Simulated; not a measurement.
## What other settings do to the phonons of SnH (built on the sites of a database entry of ZrH)

Which inputs matter for the phonons of SnH (built on the sites of a database entry of ZrH), and which break the run?

Main program and level: unnamed code; DFT LDA, scalar-relativistic, plane waves, norm-conserving pseudopotentials.

Most raw output is cut from this account.

The structure was built from a prototype and need not be the compound's stable phase.

## Step 1: The starting structure

The structure is tetragonal, space group P4_2/mmc (No. 131). Conventional cell: a = 3.204 Å, b = 3.204 Å, c = 6.153 Å, α = 90.00°, β = 90.00°, γ = 90.00°. Sn has 4 H at 2.22 Å nearest. Nearest to H lie 4 Sn at 2.22 Å. Farther neighbours are not listed.

## Step 2: Linear response at the zone centre

The cell comes from relaxations at this level that are not shown. The zone centre comes first: it holds the modes that light can see, as far as symmetry allows. No field response is asked, since the mesh shows no gap.

Contents of input.yaml:

```yaml
crystal:
  lattice:
    - [3.2044336889, 0.0, 0.0]
    - [0.0, 3.2044336889, 0.0]
    - [0.0, 0.0, 6.1531286746]
  atoms:
    - { symbol: Sn, position: [0.0, 0.5, 0.0] }
    - { symbol: Sn, position: [0.5, 0.0, 0.5] }
    - { symbol: H, position: [0.0, 0.0, 0.75] }
    - { symbol: H, position: [0.0, 0.0, 0.25] }
kpoints:
  mp_grid: { grid: [12, 12, 8] }
hamiltonian:
  xc: lda
  pseudopotentials: { kind: nc }
scf:
  occupations: { method: methfessel_paxton, width: 0.2 }
output:
  eigenvalues: true
phonons:
  method: dfpt
```

Command:

```
dft run input.yaml --threads 8 --pin off --max-ram 14336MiB --backend cpu --events-out ev --progress --plain --runs-dir out
```

Wall time 53 s (8 threads of AMD EPYC 7R43, shared host); peak memory 2.8 GiB.

Numbers from this step:

```yaml
volume_per_atom: 15.80 Å³
gap_on_the_k_mesh: 0 eV
sum_rule_residual_before_enforcement: 1.41e-5 eV/Å²
point_group: 4/mmm
highest_optical_mode_at_the_zone_centre_no_lo_to_term: 502.7 cm⁻¹
lowest_optical_zone_centre_mode: -21.76 cm⁻¹
```

Patterns of degenerate modes are one choice out of their space. The modes at Γ (shares of kinetic energy by element, %) (negative means imaginary):

```
mode  frequency (cm⁻¹)  symmetry  Sn %  H %
   1             -21.8        Eu    93    7
   2             -21.8        Eu    93    7
   3               0.0  acoustic    99    1
   4               0.0  acoustic    99    1
   5               0.0  acoustic    99    1
   6             109.6        Eu     8   92
   7             109.6        Eu     8   92
   8             115.0       B2u   100    0
   9             232.3       A2u     1   99
  10             379.6       B1g     0  100
  11             502.7        Eg     0  100
  12             502.7        Eg     0  100
```

Displacements in mode 2 (-21.8 cm⁻¹), the largest set to 1:
```
Sn1 -0.33  0.00  0.00
Sn2  0.35  0.00  0.00
H3  -1.00 -0.01  0.00
H4  -1.00 -0.01  0.00
```

Displacements in mode 12 (502.7 cm⁻¹), the largest set to 1:
```
Sn1  0.00  0.00  0.00
Sn2  0.00  0.00  0.00
H3   1.00  0.01  0.00
H4  -1.00 -0.01  0.00
```

Before it was imposed, the acoustic sum rule was missed by 1.4e-5 eV/Å². Small misses are needed for a sound result but don't prove that mesh and cutoff are converged. The lowest optical mode is imaginary, 21.8i cm⁻¹, so the energy falls along it.

## Step 3: Response at finite wavevector

Stability and thermal properties need the whole zone. Linear response on a 2×2×2 q mesh gives force constants as far as a supercell of that size would.

input.yaml: that of step 2 with these lines changed.

```diff
@@ -21 +21,9 @@
   method: dfpt
+  qmesh: [2, 2, 2]
+  temperatures: { t_max: 1000, t_step: 50 }
+  qpath:
+    path:
+      - [[0.0, 0.0, 0.0], [0.0, 0.5, 0.0], [0.5, 0.5, 0.0], [0.0, 0.0, 0.0], [0.0, 0.0, 0.5], [0.0, 0.5, 0.5], [0.5, 0.5, 0.5], [0.0, 0.0, 0.5]]
+      - [[0.0, 0.5, 0.0], [0.0, 0.5, 0.5]]
+      - [[0.5, 0.5, 0.0], [0.5, 0.5, 0.5]]
+    npoints: 10
```

Run time: 4.6 min. Hardware: 8 threads; peak memory 2.6 GiB; 35 min of CPU time.

This step gave:

| Property | Result |
| --- | --- |
| sum-rule residual before enforcement | 7.40e-6 eV/Å² |
| lowest frequency on the path | -1087 cm⁻¹ |
| highest frequency on the path or at a solved wavevector | 766.4 cm⁻¹ |
| lowest mode on the q mesh (acoustic modes at Γ apart) | -1087 cm⁻¹ |

Frequencies (cm⁻¹) solved at each irreducible wavevector; negative means imaginary. Frequencies by wavevector, by row:

```
q in reciprocal lattice units  star  mode 1  mode 2  mode 3  mode 4  mode 10  mode 11  mode 12
                        0 0 0     1   -21.8   -21.8       0       0    379.6    502.7    502.7
                     0 0 -0.5     1   -72.4   -72.4    10.5    10.5    434.3    510.4    510.4
                     0 -0.5 0     2  -539.8   -30.8    29.9    41.4    473.8    593.9    599.2
                  0 -0.5 -0.5     2  -198.7  -159.3   -30.5    46.1    398.6    595.4      660
                  -0.5 -0.5 0     1   -1087  -200.6  -200.6    50.1      475      475    753.8
               -0.5 -0.5 -0.5     1  -351.1  -351.1    46.5    46.5    442.2    482.3    482.3
```

Symmetry leaves 6 wavevectors to solve. The lowest mode among them, the acoustic zeros apart, lies at q = (-0.5, -0.5, 0) and is imaginary, 1086.8i cm⁻¹, so the energy falls along it.

## Step 4: Test: finite displacements in a 5×5×3 supercell

The change under test: finite displacements in a 5×5×3 supercell. Against the base run the input also has a cap on SCF iterations.

input.yaml: that of step 3 with these lines changed.

```diff
@@ -17,2 +17,3 @@
   occupations: { method: methfessel_paxton, width: 0.2 }
+  max_iter: 90
 output:
@@ -20,4 +21,4 @@
 phonons:
-  method: dfpt
-  qmesh: [2, 2, 2]
+  method: fd
+  supercell: [5, 5, 3]
   temperatures: { t_max: 1000, t_step: 50 }
```

It took 0.04 s on 8 threads; peak memory 0.042 GiB.

The program refused the input before any cycle.

The program's message: “Error: 3 input errors — fix all and re-run
  1. invalid value for `phonons.supercell`: axis 0: the count 5 must divide kpoints.mp_grid.grid dimension 12 — the displaced supercells solve the k-mesh fol …”

The fault put into the input: a supercell that doesn't divide the k mesh.

## Step 5: Test: a typed displacement of 0.01 Å

The change under test: a typed displacement of 0.01 Å. A short step drowns in force noise and a long one picks up anharmonic terms. Against the base run the input also has finite displacements, to which this key belongs, in place of linear response, in the unit cell.

input.yaml, the sections that differ from step 4:

```yaml
scf:
  occupations: { method: methfessel_paxton, width: 0.2 }
phonons:
  method: fd
  supercell: [1, 1, 1]
  amplitude: 0.01
# crystal, kpoints, hamiltonian, output: as in step 4
```

Wall time 30 s (8 threads); peak memory 1.9 GiB.

Numbers from this step:

```
sum-rule residual before enforcement                    : 5.00e-4 eV/Å²
highest optical mode at the zone centre (no LO-TO term) : 502.8 cm⁻¹
lowest optical zone-centre mode                         : -21.64 cm⁻¹
```

Patterns of degenerate modes are one choice out of their space. The modes at Γ (shares of kinetic energy by element, %) (negative means imaginary):

```
mode  frequency (cm⁻¹)  symmetry  Sn %  H %
   1             -21.6        Eu    93    7
   2             -21.6        Eu    93    7
   3               0.0  acoustic    99    1
   4               0.0  acoustic    99    1
   5               0.0  acoustic    99    1
   6             109.7        Eu     8   92
   7             109.7        Eu     8   92
   8             115.0       B2u   100    0
   9             232.3       A2u     1   99
  10             379.1       B1g     0  100
  11             502.8        Eg     0  100
  12             502.8        Eg     0  100
```

With finite displacements and a typed displacement of 0.01 Å in place of linear response, the modes at Γ move by up to 0.4 cm⁻¹.

## Step 6: Outcome

```json
{"highest optical mode at the zone centre (no LO-TO term), base": "503 cm⁻¹", "lowest optical zone-centre mode, base": "-21.8 cm⁻¹", "highest optical mode at the zone centre (no LO-TO term), a typed displacement of 0.01 Å": "503 cm⁻¹", "lowest optical zone-centre mode, a typed displacement of 0.01 Å": "-21.6 cm⁻¹"}
```

With finite displacements in a 5×5×3 supercell the run was refused at the start: a supercell that doesn't divide the k mesh. With finite displacements and a typed displacement of 0.01 Å in place of linear response, the modes at Γ move by up to 0.4 cm⁻¹. The base run itself has imaginary modes: it ran to its end, but the structure is not a minimum. The q mesh stands for a supercell only 6.4 Å across, so branches between the solved wavevectors are rough. With no gap, or one that is small against the smearing, the frequencies hang on the k mesh and the smearing, most of all near Kohn anomalies. Spin-orbit coupling is left out, which can matter for the heavy elements here. The starting cell was built on a prototype and not taken from a measurement, so the phase need not exist. These are harmonic frequencies at zero temperature: anharmonic shifts, linewidths and thermal expansion are left out.

[Logs are printed without paths, hosts, clocks, repeated set-up lines and the standing remarks that a program may print on its own settings, such as how far it seeks lower states.]

[Hosts, paths, dates, database ids (printed as entryN), source tags and the programs' standing remarks are cut or masked in the printed files.]
